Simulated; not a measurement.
# Barriers and T(E) in SiC/BP/TaC, part 3 of 5

Is SiC/BP/TaC a contact for electrons or for holes? The semiconductor is SiC zinc blende(111), undoped, with its far face capped by hydrogen, and the metal is TaC rock salt(111), with BP zinc blende(111) between them (whole bilayers). After relaxation the nearest pair at the metal is C–B at 2.46 Å, at a slant. The common net has a side of 3.097 Å, which strains the semiconductor by +0.0 %, the layer between by -3.7 % and the metal by -2.2 %, against typed lattice constants near PBE's. The first steps treat the bulk crystals alone.

PBE DFT, plane waves, PAW files (the session's first sound run).

So far. Step 4 (Relaxation): The largest force component on a free atom ends at 0.0076 eV/Å. The work functions of the outer faces are 2.00 and 6.99 eV.

## Step 5: T(E) from the semiconductor into the metal, atomic planes in the barrier 4, gap between the electrodes 7.3 Å

This step: PBE DFT, plane waves, PAW files; ballistic transmission by layer matching between semi-infinite leads.

System of this step: SiC/BP/TaC. The cell holds 32 atoms: 14 C, 7 Si, 2 P, 2 B, 6 Ta and 1 H. Its edges and angles: a = 3.097 Å, b = 3.097 Å, c = 53.800 Å, α = 90.0°, β = 90.0°, γ = 120.0°. Regions: left electrode, 14 atoms (7 C and 7 Si); barrier, 4 atoms (2 P and 2 B); right electrode, 13 atoms (7 C and 6 Ta). Vacuum lies along c.

The semiconductor is one lead and the metal the other. The lead's open channels mark its band edges against the Fermi level.

The input, input.yaml:

```yaml
crystal:
  lattice:
    - [3.097, 0.0, 0.0]
    - [-1.5485, 2.6820806755, 0.0]
    - [0.0, 0.0, 53.799734652]
  atoms:
    - { symbol: C, position: [0.66666667, 0.33333333, 0.1505583634] }
    - { symbol: Si, position: [0.0, 0.0, 0.1623076655] }
    - { symbol: C, position: [0.0, 0.0, 0.1975599415] }
    - { symbol: Si, position: [0.33333333, 0.66666667, 0.2093092436] }
    - { symbol: C, position: [0.33333333, 0.66666667, 0.2445615196] }
    - { symbol: Si, position: [0.66666667, 0.33333333, 0.2563108217] }
    - { symbol: C, position: [0.66666667, 0.33333333, 0.2915630977] }
    - { symbol: Si, position: [0.0, 0.0, 0.3033123998] }
    - { symbol: C, position: [0.0, 0.0, 0.3385646758] }
    - { symbol: Si, position: [0.33333333, 0.66666667, 0.3503139779] }
    - { symbol: C, position: [0.33333333, 0.66666667, 0.385566254] }
    - { symbol: Si, position: [0.66666667, 0.33333333, 0.3973155561] }
    - { symbol: C, position: [0.66666667, 0.33333333, 0.4329046563] }
    - { symbol: Si, position: [0.0, 0.0, 0.443989518] }
    - { symbol: P, position: [0.0, 0.0, 0.4866339616] }
    - { symbol: B, position: [0.33333333, 0.66666667, 0.4992280662] }
    - { symbol: P, position: [0.33333333, 0.66666667, 0.535913107] }
    - { symbol: B, position: [0.66666667, 0.33333333, 0.5482253687] }
    - { symbol: C, position: [0.0, 0.0, 0.5797639022] }
    - { symbol: Ta, position: [0.33333333, 0.66666667, 0.6015389446] }
    - { symbol: C, position: [0.66666667, 0.33333333, 0.6259497085] }
    - { symbol: Ta, position: [0.0, 0.0, 0.650343521] }
    - { symbol: C, position: [0.33333333, 0.66666667, 0.6747373336] }
    - { symbol: Ta, position: [0.66666667, 0.33333333, 0.6991311462] }
    - { symbol: C, position: [0.0, 0.0, 0.7235249587] }
    - { symbol: Ta, position: [0.33333333, 0.66666667, 0.7479187713] }
    - { symbol: C, position: [0.66666667, 0.33333333, 0.7723125839] }
    - { symbol: Ta, position: [0.0, 0.0, 0.7967063964] }
    - { symbol: C, position: [0.33333333, 0.66666667, 0.821100209] }
    - { symbol: Ta, position: [0.66666667, 0.33333333, 0.8454940215] }
    - { symbol: C, position: [0.0, 0.0, 0.8698878341] }
    - { symbol: H, position: [0.66666667, 0.33333333, 0.1301121659] }
kpoints:
  mp_grid: { grid: [12, 12, 1] }
scf:
  occupations: { method: fermi_dirac, width: 0.1 }
  max_iter: 150
hamiltonian:
  xc: pbe
efield:
  axis: 3
  dipole_correction: true
output:
  transmission:
    kmesh: [18, 18]
    e_range: [-2.5, 2.5]
    de: 0.05
    leads: [[5, 7], [24, 26]]
  dos: { projected: true, e_range: [-6, 5], de: 0.05 }
  write_potential: true
  write_density: true
  volumetric_format: npy
  elf: true
```

Command:

```
$ dft run input.yaml --threads 4 --pin off --max-ram 16384MiB --backend cpu --events-out ev --progress --plain --runs-dir out
```

Numbers of over 12 decimals in the logs are rounded to 6 here.

Output:

```text
[...]
Crystal: 32 atoms, lattice volume = 446.882 Å³
Basis set: ecut = 420 eV, 8675 PW (Γ)
Bands: 122, of which v1, the nominal top of the filled ones, is band 90 counted from 1 (89 counted from 0)
Symmetry: 6 space group operations
[...]
k-points: 19 of 144 (time reversal used)
[...]
SCF iter   1: F=—  HF=-69400.757154 eV  |F-HF|=—  |Δ(HF+E_count)|=         —  Δρ=1.04e-2  dr2=1.68e1  ethr=1.77e-3  p=-0.157 e·Å  D=-6.34e-2 V/Å  ΔV_dip=3.41 eV  dr2_dipole=7.52e0  V_vac-E_F(+/−)=6.13/2.68 eV  ⟨swp⟩=8.6  Hψ=12832  notcnv=0  defer=68
[...]
SCF iter  15: F=-69400.447812 eV  HF=-69400.447812 eV  |F-HF|=2.63e-8  |Δ(HF+E_count)|=   4.82e-8  Δρ=1.38e-6  dr2=3.01e-8  ethr=5.59e-11  p=-0.179 e·Å  D=-7.25e-2 V/Å  ΔV_dip=3.90 eV  dr2_dipole=4.25e-9  V_vac-E_F(+/−)=6.66/2.76 eV  ⟨swp⟩=18.5  Hψ=10245  notcnv=0
WARN: efield: at this solve's end the planar-averaged density reaches 2.49e-5 e/Å³ inside the ramp window [0.9314, 0.0686] (bound 1e-5 e/Å³); by the running means of the window's planes the mean density over a ramp is at most 2.13e-5 e/Å³, which is held to the bound (the quickstart, § The vacuum guard, A window that rings); the window's nearer edge stands 3.31 Å from this solve's nearest atom along the axis. Its work [...]
SCF 1 converged in 15 iterations: F = -69400.447812 eV  dr2 = 3.01e-8
[...]
transmission: 161 of 1591 steps passed
transmission: 321 of 1591 steps passed
[...]
transmission: 1591 of 1591 steps passed
WARN: The output density's exchange-correlation potential varies sharply where the density is thin. Do not read a vacuum level from v_tot or v_xc, or from such a field of the output density. On a cell that repeats whose density bears no net charge and no dipole along the vacuum's axis use v_es (v_loc + v_h of the components); under efield.dipole_correction with no amplitude use v_es + v_field, which holds any externa [...]
SCF converged after 15 iterations
Free energy (F): -69400.447812 eV
[...]
Internal energy: -69400.251117 eV  (E = F + TS)
E sigma→0 (E₀):  -69400.349465 eV
Entropy (-TS):   -0.196695 eV (-6.147 meV/atom)
Fermi energy:    9.447914 eV
Dipole field:    D = -0.072464 V/Å  (p = -0.178958 e·Å, saw-weighted, corrected)
Work function:   Φ+ = 6.6629 eV   Φ− = 2.7646 eV
[...]
Vacuum region:   at the solve's end the planar-averaged density reaches 2.49e-5 e/Å³ inside the ramp window [0.9314, 0.0686] (bound 1e-5 e/Å³); by the running means of the window's planes the mean density over a ramp is at most 2.13e-5 e/Å³, which is held to the bound (the quickstart, § The vacuum guard, A window that rings)
[...]
--- Band table (eV; the first three rows and the last of 19) ---
  k-point 0: bands = [... 86 lower, 9.2496, 9.2496, 9.3277, 9.3277, 9.5547, 9.9376, 9.9376, 10.1239, ... 28 higher]
  k-point 1: bands = [... 86 lower, 8.7247, 8.9649, 9.4046, 9.5391, 9.9270, 10.0286, 10.3332, 10.4091, ... 28 higher]
  k-point 2: bands = [... 86 lower, 8.4805, 8.8266, 9.0022, 9.4156, 9.6852, 10.2211, 10.2242, 10.4141, ... 28 higher]
  k-point 18: bands = [... 86 lower, 8.4056, 8.7799, 9.9974, 10.5298, 10.5463, 10.5669, 11.1712, 11.2283, ... 28 higher]
--- Transmission ---
  basis      : 73 plane waves across, 43 finite elements along
  points     : 37, standing for a mesh of 18 x 18
  energies   : 101 from -2.500000 to 2.500000 eV about the Fermi level, 0.050000 eV apart; the leads are filled to 0.000000 eV, and channels, transmission and decay are at 0.000000 eV
  crystal 0  : C1Si1, at the sites [5, 7], period 2.5287 Å, over 15.17 Å; its Hamiltonian steps by up to 126.1 meV: too much for a lead, lay more layers or, if its atoms are ordered, name the step of that order
    offset         : up to 0.0000 Å between an atom of the period and one for which it stands
    channels       : 2.777778e-2 a spin
    conductance    : none, the energies end too early or step too widely for 300 K: set another output.transmission.e_range or a lower de, or, where they end at an eighth of basis.ecutwfc, a higher one
    slowest decay  : 0.0791 /Å at (0.4444, 0.0556)
  crystal 1  : C1Ta1, at the sites [24, 26], period 2.6248 Å, over 15.75 Å; its Hamiltonian steps by up to 79.1 meV: too much for a lead, lay more layers or, if its atoms are ordered, name the step of that order
[...]
channels       : 1.203704e0 a spin
[...]
slowest decay  : 0.3063 /Å at (0.3333, 0.3333)
  junction   : crystal 0 to crystal 1, 16.95 to 37.74 Å
    transmission   : 4.034190e-3 a spin
[...]
```

Run time: 95 s. Hardware: 4 threads of Intel Xeon Platinum 8488C (Sapphire Rapids), shared host; peak memory 2.2 GiB; 6.1 min of CPU time.

This step gave:

- free energy: -69400.4478 eV
- Fermi energy: 9.448 eV
- level to which the leads are filled: 0 eV from the Fermi level
- transmission at the Fermi level (a spin, zone mean): 0.004034
- channels of the lower lead: 0.02778
- channels of the upper lead: 1.204
- potential step in the lower lead: 126.1 meV
- potential step in the upper lead: 79.1 meV

One spin. The transmission, zone mean by energy, zero at the Fermi level:

```csv
energy (eV),"transmission, zone mean"
-2.50,0.0771
-2.35,0.0756
-2.30,0.0777
-2.25,0.0679
-2.10,0.0482
-1.95,0.0611
-1.80,0.0516
-1.70,0.0216
-1.55,1.2e-6
-1.40,0
-1.30,0
-1.15,0
-1.00,0
-0.90,0
-0.75,0
-0.60,0
-0.45,0
-0.35,0
-0.20,0
-0.05,0.00203
0.00,0.00403
0.05,0.00467
0.20,0.0107
0.35,0.0129
0.45,0.0139
0.60,0.0187
0.75,0.0217
0.90,0.0237
1.00,0.0373
1.15,0.0426
1.30,0.0541
1.40,0.0772
1.55,0.121
1.70,0.178
1.75,0.196
1.80,0.176
1.95,0.167
2.10,0.191
2.25,0.221
2.35,0.294
2.50,0.268
```

One spin. Open channels, zone mean against energy, zero at the Fermi level:

```
energy (eV)  lower lead  upper lead
     -2.400       0.824       0.407
     -2.200       0.620       0.333
     -2.000       0.435       0.333
     -1.800       0.287       0.361
     -1.600       0.120       0.590
     -1.400           0       0.664
     -1.200           0       0.830
     -1.000           0       0.861
     -0.800           0       0.972
     -0.600           0        1.02
     -0.400           0        1.06
     -0.200           0        1.13
      0.000      0.0278        1.20
      0.200      0.0648        1.33
      0.400       0.120        1.37
      0.600       0.176        1.43
      0.800       0.213        1.49
      1.000       0.306        1.65
      1.200       0.343        1.78
      1.400       0.361        1.80
      1.600       0.472        1.64
      1.800       0.528        1.88
      2.000       0.602        2.10
      2.200       0.639        2.14
      2.400       0.843        2.27
```

Transmission over k1 and k2. At 0.0000 eV from the Fermi level.

Ten even steps from '0' (0.000) to '9' (0.202):
```
050000000500000000
000000000000000000
000000000000000000
000000000000000000
000000000000000000
000000000000000000
000000000000000000
000000000000000000
950000000000000005
000000000000000000
000000000000000000
000000000000000000
000000000000000000
000000000000000000
000000000000000000
000000000000000000
000000000500000005
900000000900000000
```
Columns: k1 (b1) from -0.5 to 0.444; rows upwards: k2 (b2) from -0.5 to 0.444.

Projected DOS an atom over height of the atomic layer and energy from the Fermi level. Layers: H C Si C Si C Si C Si C Si C Si C Si P B P B C Ta C Ta C Ta C Ta C Ta C Ta C; projections on atoms miss part of the total, and the computed bands can run out at the top of the range; a column is the mean of 2 neighbouring layers, the last of those left over.

Ten even steps from '0' (0.00 states/eV) to '9' (1.56 states/eV), each cell a mean:
```
0211111322622126
1211111212544454
1211112211355553
1122222321345543
0100111212444455
0011111212343333
0000001111233322
0000000101222322
0000000001122222
0000000001112223
0000000001111125
0000000005321114
0000000014211115
1000000012110003
1122110011111102
2333321121111115
2333332222221111
2433333222422232
2333332232654473
2333334332799981
2222223221356651
2122222221222220
```
Columns: height of the atomic layer (Å) from 7.55 to 46.1 (not evenly spaced); rows upwards: energy from the Fermi level (eV) from -6 to 5.

Electrostatic potential energy in the ca plane at fractional y = 0.333, with atoms of C and Si and B and Ta and H within 0.2 Å of it. With pseudopotentials it is smooth inside the atoms' cores, unlike the true potential.

Ten even steps from '0' (-45 eV) to '9' (14 eV), each cell a mean:
```
99999999999999999999878899999989998755788878
99999999999999999867314899999999997400377214
99999999999999999514101799999999997200165002
99999999999999999877414899999999998410377325
99999999999999999999888899999889998766789888
99999999999999999999988789998778999888999987
99999999999999999999987788988778999899999987
99999999999999999999988889998888999888899988
```
Columns run along c (16.0 Å, from fractional 0.01 to 0.31 of the cell; values clipped at the 3rd and 97th percentile), rows up along a (3.1 Å). Atoms in or near the plane, at fractional coordinates: C at (0.15, 0.67), Si at (0.26, 0.67), C at (0.29, 0.67), H at (0.13, 0.67).

Valence density in the ca plane at fractional y = 0.333, with atoms of C and Si and B and Ta and H within 0.2 Å of it. It is the smooth field of the valence electrons, not physical close to the nuclei.

Ten even steps from '0' (0.1 e/Å³) to '9' (1.8 e/Å³), each cell a mean:
```
11000122211134431000011100002332100111112443
00000011012468841000000000001332100000124886
00000010013589951000000000001221100000125998
00000011112368741000000000001342100000124786
11000122211124421000011100012332100111122333
32100122110001211001133311012221001223431111
43111122100001111001245321112211012334541111
32100122110011211001123210012221001222321111
```
Columns run along c (16.0 Å, from fractional 0.34 to 0.64 of the cell), rows up along a (3.1 Å). Atoms in or near the plane, at fractional coordinates: Si at (0.40, 0.67), C at (0.43, 0.67), B at (0.55, 0.67), C at (0.63, 0.67).

ELF in the ca plane at fractional y = 0.333, with atoms of C and Si and B and Ta and H within 0.2 Å of it. It is the smooth field of the valence electrons, not physical close to the nuclei.

Values in units of 1e-1, 5 rows by 16 columns, each cell a mean:
```
0.0 0.0 0.0 0.0 0.0 1.6 7.6 7.3 7.7 2.7 2.6 2.8 2.4 5.7 4.9 7.1
0.0 0.0 0.0 0.0 0.0 3.5 9.7 8.3 3.9 2.2 0.4 0.7 1.4 2.5 6.1 4.7
0.0 0.0 0.0 0.0 0.0 1.7 7.6 7.2 7.6 2.6 2.5 2.8 2.5 5.6 5.0 7.0
0.0 0.0 0.0 0.0 0.0 0.1 0.9 2.5 5.9 3.5 7.1 6.5 4.0 7.0 2.7 4.2
0.0 0.0 0.0 0.0 0.0 0.1 0.7 2.4 5.8 3.5 7.2 6.6 4.0 7.0 2.6 4.0
```
Columns run along c (16.0 Å, from fractional 0.00 to 0.30 of the cell), rows up along a (3.1 Å). Atoms in or near the plane, at fractional coordinates: C at (0.15, 0.67), Si at (0.26, 0.67), C at (0.29, 0.67), H at (0.13, 0.67).

The semiconductor's channels close between -1.55 and -0.10 eV. In the worse lead the potential repeats within 126 meV, which the program flags as too much for a lead, so a field runs through the lead, as a polar stacking gives, or the lead is short. At one or more of this run's solves the program warned of density in the dipole ramp over its bound, where dipole, forces and levels can be off.

(Part 3 of 5 ends here.)

[Logs are printed without paths, hosts, clocks, repeated set-up lines and the standing remarks that a program may print on its own settings, such as how far it seeks lower states.]

[Hosts, paths, dates, database ids (printed as entryN), source tags and the programs' standing remarks are cut or masked in the printed files.]
